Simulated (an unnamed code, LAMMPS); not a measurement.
# Liquid aqueous KCl at 289 K (120 atoms): a short ab initio trajectory, part 2 of 3

How do the atoms of liquid aqueous KCl at 289 K (120 atoms) move, and what local order do they keep?

unnamed code; Kohn-Sham DFT, revPBE, PAW (set soft_2), plane waves.

The cell: 38 O, 76 H, 3 K and 3 Cl. The network of contacts between molecules at the start is that of the classical potential that made the cell. The functional has no dispersion term. The density was typed from a rule of thumb and may lie off the real one at this temperature. Sampling is at Γ alone, for a cell whose shortest periodic width is 11 Å.

So far. Step 3 (Single point at the start): Neighbours are counted within 1.21 Å (H-O), 3.23 Å (O-K).

**4. Dynamics at 289 K**

A Nosé–Hoover thermostat steers the temperature while disturbing the dynamics little. The time step is 0.5 fs, short enough for the stretching of bonds to hydrogen.

Contents of input.yaml:

```yaml
crystal:
  lattice:
    - [10.881, 0.0, 0.0]
    - [0.0, 10.881, 0.0]
    - [0.0, 0.0, 10.881]
  atoms:
    [... the 120 atom lines of step 3 ...]
kpoints:
  mp_grid: { grid: [1, 1, 1] }
hamiltonian:
  xc: revpbe
scf:
  occupations: { method: fixed }
output:
  forces: true
md:
  timestep: 0.5
  n_steps: 400
  ensemble: nvt_nose_hoover
  temperature: 289
  initial_velocities: maxwell_boltzmann
  seed: 3462
```

The run is started by

```sh
> dft run input.yaml --threads 4 --pin off --max-ram 8192MiB --backend cpu --events-out ev --progress --plain --runs-dir out
```

Numbers of over 12 decimals in the logs are rounded to 6 here.

The program printed:

```text
Warning: md: disabling space-group detection — thermal motion breaks the input geometry's symmetry, so no spatial operation reduces the k-mesh or symmetrises the density; time reversal is kept, so that k and −k are solved as one point where they differ and the mesh holds both, and exact exchange and, on two spinor components, a DFT+U term hold to it where the run has them: [...]
[...]
Crystal: 120 atoms, lattice volume = 1288.269 Å³
Basis set: ecut = 420 eV, 25269 PW (Γ), exchange–correlation on 150×150×150 points (8 copies of the dense FFT grid, shifted against one another)
Bands: 296, of which v1, the nominal top of the filled ones, is band 176 counted from 1 (175 counted from 0)
Symmetry: 1 space group operations
k-points: 1
[...]
SCF iter   1: F=—  HF=-30720.127630 eV  |F-HF|=—  |Δ(HF+E_count)|=         —  Δρ=4.02e-3  dr2=1.70e-1  ethr=1.77e-3  ⟨swp⟩=5.0  Hψ=947  notcnv=0  defer=117
[...]
SCF iter   8: F=-30720.028123 eV  HF=-30720.028123 eV  |F-HF|=2.17e-8  |Δ(HF+E_count)|=   3.88e-7  Δρ=2.28e-6  dr2=6.50e-8  ethr=2.84e-11  ⟨swp⟩=5.0  Hψ=783  notcnv=0
SCF 1 converged in 8 iterations: F = -30720.028123 eV  dr2 = 6.50e-8
[...]
md step     0: t =     0.00 fs  T =   289.0 K  F+E_penalty+E_count = -30720.02812309 eV  E_kin = 4.445381 eV  conserved = -30715.58274247 eV  (8 SCF iters)
[... from here on, the SCF cycles and remarks between the steps are left out ...]
md step     1: t =     0.50 fs  T =   289.8 K  F+E_penalty+E_count = -30720.03904083 eV  E_kin = 4.457102 eV  conserved = -30715.58193885 eV  (7 SCF iters)
md step     2: t =     1.00 fs  T =   291.2 K  F+E_penalty+E_count = -30720.06056653 eV  E_kin = 4.478844 eV  conserved = -30715.58172185 eV  (7 SCF iters)
md step     3: t =     1.50 fs  T =   293.6 K  F+E_penalty+E_count = -30720.09788428 eV  E_kin = 4.516491 eV  conserved = -30715.58138951 eV  (8 SCF iters)
md step     4: t =     2.00 fs  T =   297.6 K  F+E_penalty+E_count = -30720.15774653 eV  E_kin = 4.577132 eV  conserved = -30715.58060477 eV  (7 SCF iters)
md step     5: t =     2.50 fs  T =   303.7 K  F+E_penalty+E_count = -30720.25234835 eV  E_kin = 4.672212 eV  conserved = -30715.58011300 eV  (5 SCF iters)
md step     6: t =     3.00 fs  T =   312.5 K  F+E_penalty+E_count = -30720.38801010 eV  E_kin = 4.806696 eV  conserved = -30715.58126450 eV  (4 SCF iters)
md step     7: t =     3.50 fs  T =   322.6 K  F+E_penalty+E_count = -30720.54631966 eV  E_kin = 4.961750 eV  conserved = -30715.58447355 eV  (4 SCF iters)
md step     8: t =     4.00 fs  T =   331.0 K  F+E_penalty+E_count = -30720.67922797 eV  E_kin = 5.090800 eV  conserved = -30715.58825434 eV  (4 SCF iters)
md step     9: t =     4.50 fs  T =   334.2 K  F+E_penalty+E_count = -30720.73117732 eV  E_kin = 5.140758 eV  conserved = -30715.59012983 eV  (4 SCF iters)
md step    10: t =     5.00 fs  T =   330.7 K  F+E_penalty+E_count = -30720.67528828 eV  E_kin = 5.086192 eV  conserved = -30715.58865212 eV  (7 SCF iters)
md step    11: t =     5.50 fs  T =   321.7 K  F+E_penalty+E_count = -30720.53419845 eV  E_kin = 4.948899 eV  conserved = -30715.58466809 eV  (4 SCF iters)
md step    12: t =     6.00 fs  T =   311.1 K  F+E_penalty+E_count = -30720.36750889 eV  E_kin = 4.786025 eV  conserved = -30715.58064381 eV  (4 SCF iters)
md step    13: t =     6.50 fs  T =   302.7 K  F+E_penalty+E_count = -30720.23575140 eV  E_kin = 4.655969 eV  conserved = -30715.57872073 eV  (4 SCF iters)
md step    14: t =     7.00 fs  T =   298.3 K  F+E_penalty+E_count = -30720.16845403 eV  E_kin = 4.587844 eV  conserved = -30715.57932083 eV  (4 SCF iters)
md step    15: t =     7.50 fs  T =   297.4 K  F+E_penalty+E_count = -30720.15705073 eV  E_kin = 4.574278 eV  conserved = -30715.58124918 eV  (4 SCF iters)
md step    16: t =     8.00 fs  T =   298.2 K  F+E_penalty+E_count = -30720.17207098 eV  E_kin = 4.587432 eV  conserved = -30715.58287496 eV  (4 SCF iters)
md step    17: t =     8.50 fs  T =   299.2 K  F+E_penalty+E_count = -30720.18731794 eV  E_kin = 4.601944 eV  conserved = -30715.58336074 eV  (4 SCF iters)
md step    18: t =     9.00 fs  T =   299.6 K  F+E_penalty+E_count = -30720.19297009 eV  E_kin = 4.607695 eV  conserved = -30715.58300468 eV  (3 SCF iters)
md step    19: t =     9.50 fs  T =   299.5 K  F+E_penalty+E_count = -30720.19223479 eV  E_kin = 4.607075 eV  conserved = -30715.58262359 eV  (4 SCF iters)
md step    20: t =    10.00 fs  T =   299.3 K  F+E_penalty+E_count = -30720.19005597 eV  E_kin = 4.604570 eV  conserved = -30715.58267531 eV  (8 SCF iters)
md step    21: t =    10.50 fs  T =   299.1 K  F+E_penalty+E_count = -30720.18664582 eV  E_kin = 4.600722 eV  conserved = -30715.58283030 eV  (4 SCF iters)
md step    22: t =    11.00 fs  T =   298.8 K  F+E_penalty+E_count = -30720.18207153 eV  E_kin = 4.596360 eV  conserved = -30715.58232661 eV  (4 SCF iters)
md step    23: t =    11.50 fs  T =   299.2 K  F+E_penalty+E_count = -30720.18648387 eV  E_kin = 4.601900 eV  conserved = -30715.58090101 eV  (4 SCF iters)
[...]
md step   393: t =   196.50 fs  T =   272.6 K  F+E_penalty+E_count = -30720.54133975 eV  E_kin = 4.193186 eV  conserved = -30715.58945894 eV  (4 SCF iters)
md step   394: t =   197.00 fs  T =   266.8 K  F+E_penalty+E_count = -30720.45431928 eV  E_kin = 4.103758 eV  conserved = -30715.58707534 eV  (4 SCF iters)
md step   395: t =   197.50 fs  T =   259.6 K  F+E_penalty+E_count = -30720.34568843 eV  E_kin = 3.993485 eV  conserved = -30715.58405387 eV  (4 SCF iters)
md step   396: t =   198.00 fs  T =   254.0 K  F+E_penalty+E_count = -30720.26213486 eV  E_kin = 3.907650 eV  conserved = -30715.58180092 eV  (4 SCF iters)
md step   397: t =   198.50 fs  T =   252.2 K  F+E_penalty+E_count = -30720.23841285 eV  E_kin = 3.879768 eV  conserved = -30715.58151288 eV  (4 SCF iters)
md step   398: t =   199.00 fs  T =   254.5 K  F+E_penalty+E_count = -30720.27916659 eV  E_kin = 3.914143 eV  conserved = -30715.58346147 eV  (4 SCF iters)
md step   399: t =   199.50 fs  T =   258.9 K  F+E_penalty+E_count = -30720.35544184 eV  E_kin = 3.982913 eV  conserved = -30715.58649853 eV  (4 SCF iters)
md step   400: t =   200.00 fs  T =   262.8 K  F+E_penalty+E_count = -30720.42192389 eV  E_kin = 4.042571 eV  conserved = -30715.58880235 eV  (7 SCF iters)
SCF converged after 7 iterations
Free energy (F): -30720.421924 eV
[...]
Internal energy: -30720.421924 eV  (E = F + TS)
E sigma→0 (E₀):  -30720.421924 eV
Fermi energy:    -1.612329 eV
[...]
--- Forces (eV/Å), atoms counted from 1 ---
  atom   1  O      0.55416450    -1.47217248    -1.09821238
  atom   2  H      0.04021888    -0.08623127     0.29487558
  atom   3  H     -0.44131126     1.39551296     0.55864957
  atom   4  O      0.49378965    -0.34838429    -0.81581444
  atom   5  H     -0.18187749    -0.01268051     0.68655808
  atom   6  H     -0.20646162     0.23724477    -0.06197119
  atom   7  O      1.75558785    -0.64171637    -0.98882726
  atom   8  H     -0.26516119    -0.00213773     1.31331993
  atom   9  H     -1.18425592     0.82069683    -0.22018599
  atom  10  O      0.43203514    -0.54702695     0.90539278
  atom  11  H      0.07904077     0.24039923    -1.01585187
  atom  12  H     -0.33032758     0.31438110     0.02420069
  atom  13  O     -0.02065570    -0.70594752    -0.30867437
  atom  14  H      0.02283556    -0.02971036     0.50958696
[...]
atom 119  Cl     0.50751695     0.49561234     0.08418048
  atom 120  Cl     0.04518256     0.13851004     0.08506294
  max |Σ_I F_I| component: 7.42e-5 eV/Å
--- MD trajectory: 400 steps, t = 0.0 → 200.0 fs ---
  final state: T = 262.8 K   F+E_penalty+E_count = -30720.42192389 eV   E_kin = 4.042571 eV
  conserved energy: peak-to-peak 1.597e-2 eV (1.331e-4 eV/atom) over 200.0 fs
```

Elapsed: 32 min, on 4 threads of Arm Neoverse V2, shared host; peak memory 1.3 GiB.

The program notes that it switched symmetry off.

The trajectory, sampled:

```
time (fs)  T (K)  potential (meV/atom)  conserved (meV/atom)
      0.0    289                   0.0                  0.00
     13.5    326                  -4.8                 -0.03
     26.5    283                   0.6                  0.01
     40.0    274                   1.6                 -0.01
     53.5    309                  -3.0                 -0.02
     66.5    284                   0.1                  0.01
     80.0    292                  -1.2                 -0.01
     93.5    287                  -0.8                  0.00
    106.5    285                  -0.8                 -0.02
    120.0    303                  -3.5                 -0.02
    133.5    298                  -3.3                 -0.04
    146.5    303                  -4.4                  0.01
    160.0    286                  -3.1                  0.03
    173.5    293                  -4.9                 -0.03
    186.5    287                  -5.3                 -0.07
    200.0    263                  -3.3                 -0.05
```

Mean square displacement from the first frame to the last: O 0.48 Å², H 0.71 Å², K 0.25 Å², Cl 0.39 Å².

Table of mean square displacement by time lag:

```
time lag (fs)  Cl (Å²)  H (Å²)   K (Å²)   O (Å²)
          0.5   6.8e-6  1.8e-4   4.2e-6   1.2e-5
          4.5   5.4e-4  0.0119   3.3e-4   9.6e-4
          8.5  0.00188  0.0319  0.00113  0.00326
         12.5  0.00399  0.0587  0.00239  0.00684
         17.0  0.00727  0.0876  0.00433   0.0123
         21.0   0.0110   0.114  0.00653   0.0183
         25.0   0.0155   0.139  0.00920   0.0254
         29.5   0.0213   0.160   0.0127   0.0346
         33.5   0.0272   0.173   0.0162   0.0435
         37.5   0.0335   0.178   0.0200   0.0531
         41.5   0.0405   0.183   0.0242   0.0634
         46.0   0.0489   0.192   0.0293   0.0756
         50.0   0.0568   0.201   0.0342   0.0870
         54.0   0.0650   0.208   0.0394   0.0986
         58.5   0.0746   0.216   0.0456    0.112
         62.5   0.0835   0.225   0.0513    0.124
         66.5   0.0928   0.237   0.0573    0.136
         70.5    0.102   0.250   0.0635    0.149
         75.0    0.114   0.263   0.0707    0.162
         79.0    0.124   0.274   0.0771    0.175
         83.0    0.134   0.287   0.0837    0.186
         87.5    0.146   0.307   0.0911    0.200
         91.5    0.157   0.325   0.0978    0.211
         95.5    0.168   0.342    0.105    0.223
        100.0    0.180   0.360    0.112    0.235
```

The drift taken off is the plain mean over atoms, not the centre of mass, so with hydrogen in the cell the heavy atoms' values at short lags are too large.

Over the second half of 200 fs the temperature averages 291 K with swings of 17 K r.m.s. The conserved energy stays within 0.13 meV/atom, peak to peak. From first frame to last H has the largest mean square displacement, 0.71 Å² at the end; the farthest move is 2.89 Å. The run spans 0.20 ps, too short for its means to be equilibrium values.

**5. Local order late in the run**

The g(r) is a mean over the second half; what follows it is taken at the last frame.

Bonds before and after, by the cutoffs listed below:

```
pair  bonds before  bonds after  mean before (Å)  mean after (Å)  spread before (Å)  spread after (Å)
 H-O            76           76            1.000           0.982              0.000             0.022
```

Density 1.17 g/cm³, 10.74 Å³ an atom.

Mean of 14 frames. g(r), total and by pair (bins of 0.2 Å):

```
r (Å)  total   H-H    H-O  H-Cl   H-K   O-O  O-Cl
 0.90   4.36  0.00  10.85  0.00  0.00  0.00  0.00
 1.10   1.25  0.00   3.12  0.00  0.00  0.00  0.00
 1.30   0.00  0.01   0.00  0.00  0.00  0.00  0.00
 1.50   0.91  2.23   0.05  0.00  0.00  0.00  0.00
 1.70   0.49  0.57   0.64  0.00  0.00  0.00  0.00
 1.90   0.47  0.15   0.99  0.27  0.00  0.00  0.00
 2.10   0.52  0.59   0.53  2.19  0.00  0.00  0.00
 2.30   0.62  1.10   0.21  2.95  0.00  0.00  0.00
 2.50   0.58  1.10   0.16  1.75  0.00  0.14  0.00
 2.70   0.77  0.96   0.35  1.00  0.24  1.59  0.00
 2.90   0.96  0.88   0.72  0.40  0.72  2.04  0.67
 3.10   1.08  0.85   1.23  0.33  1.79  1.15  2.29
 3.30   1.34  0.98   1.61  0.39  3.12  1.20  3.94
 3.50   1.27  1.08   1.50  1.01  2.23  1.04  1.02
 3.70   1.25  1.21   1.25  1.62  1.77  1.25  1.13
 3.90   1.08  1.10   1.12  1.44  0.70  1.03  0.68
 4.10   1.02  1.02   0.97  1.56  0.65  1.25  0.53
 4.30   0.98  1.04   0.96  1.13  0.83  0.90  0.50
 4.50   0.94  1.01   0.93  0.79  0.67  0.88  0.91
 4.70   0.95  0.99   0.94  0.83  0.90  0.86  1.31
 4.90   0.94  1.02   0.87  0.92  0.83  0.88  1.41
 5.10   0.97  0.97   0.96  0.86  0.95  0.96  1.16
 5.30   0.92  0.86   0.93  1.05  1.10  1.04  0.75
```

Bonds by pair of elements; cutoffs follow the first minimum of g(r), held within bounds set by covalent radii, and pairs that aren't listed don't count as bonded:

```
pair A-B  cutoff (Å)  bonds  mean length (Å)  spread (Å)  shortest (Å)  B about A  A about B
     H-O        1.21     76            0.982       0.022         0.928          1          2
     O-K        3.38     18             2.84       0.179          2.57      0.474          6
```

The cutoff for O-K falls short of the minimum of g(r), so counts run low and odd coordinations can be artefacts.

How many atoms have how many bonded neighbours:

```
element  mean  0   1   2   3  4  5  6  7
     Cl     0  3   0   0   0  0  0  0  0
      H     1  0  76   0   0  0  0  0  0
      K     6  0   0   0   0  0  1  1  1
      O  2.47  0   0  21  16  1  0  0  0
```

Bond angles, per cent of each kind in bins of 5°:

```
angle (°)  O-K-O  H-O-H  H-O-K
    60–65    6.5    0.0    0.0
    65–70    8.7    0.0    0.0
    70–75    8.7    0.0    0.0
    75–80    4.3    0.0    0.0
    80–85   10.9    0.0    2.8
    85–90    4.3    0.0    2.8
    90–95    6.5    5.3   13.9
   95–100    6.5    7.9    8.3
  100–105    8.7   44.7   16.7
  105–110    0.0   36.8   11.1
  110–115    2.2    2.6    2.8
  115–120    2.2    2.6    2.8
  120–125    6.5    0.0    5.6
  125–130    2.2    0.0    5.6
  130–135    4.3    0.0   11.1
  135–140    4.3    0.0    2.8
  140–145    0.0    0.0    0.0
  145–150    0.0    0.0    2.8
  150–155    6.5    0.0    8.3
  155–160    2.2    0.0    2.8
  160–165    2.2    0.0    0.0
  165–170    2.2    0.0    0.0
```

Bond angles (no mean is given where the spread exceeds 20°):

```
angle  count  mean (°)  spread (°)
O-K-O     46         -           -
H-O-H     38       104         4.9
H-O-K     36         -           -
K-O-K      1       138           0
```

Hydrogen bonds between water molecules (O–O under 3.5 Å, H–O···O angle under 30°):

```
hydrogen bonds to other water  molecules
                            0          1
                            1          7
                            2         10
                            3         13
                            4          7
```

First shells of the ions:

```
ion  count                 shell  mean number
  K      3  water O within 3.6 A            7
 Cl      3        H within 2.9 A         6.33
```

Bond length by coordination (bonds to H left out):

```
element  coordination  atoms  mean bond length (Å)
      K             5      1                  2.89
      K             6      1                  2.77
      K             7      1                  2.86
      O             3     16                  2.82
      O             4      1                  3.01
```

The 38 water molecules hold 2.47 hydrogen bonds each to other water on average, with a mean O–O distance of 2.88 Å. Ion shells in this frame: K 7.0 (water O within 3.6 Å), Cl 6.3 (H within 2.9 Å).

[end of part 2 of 3]

[Logs are printed without paths, hosts, clocks, repeated set-up lines and the standing remarks that a program may print on its own settings, such as how far it seeks lower states.]

[Hosts, paths, dates, database ids (printed as entryN), source tags and the programs' standing remarks are cut or masked in the printed files.]
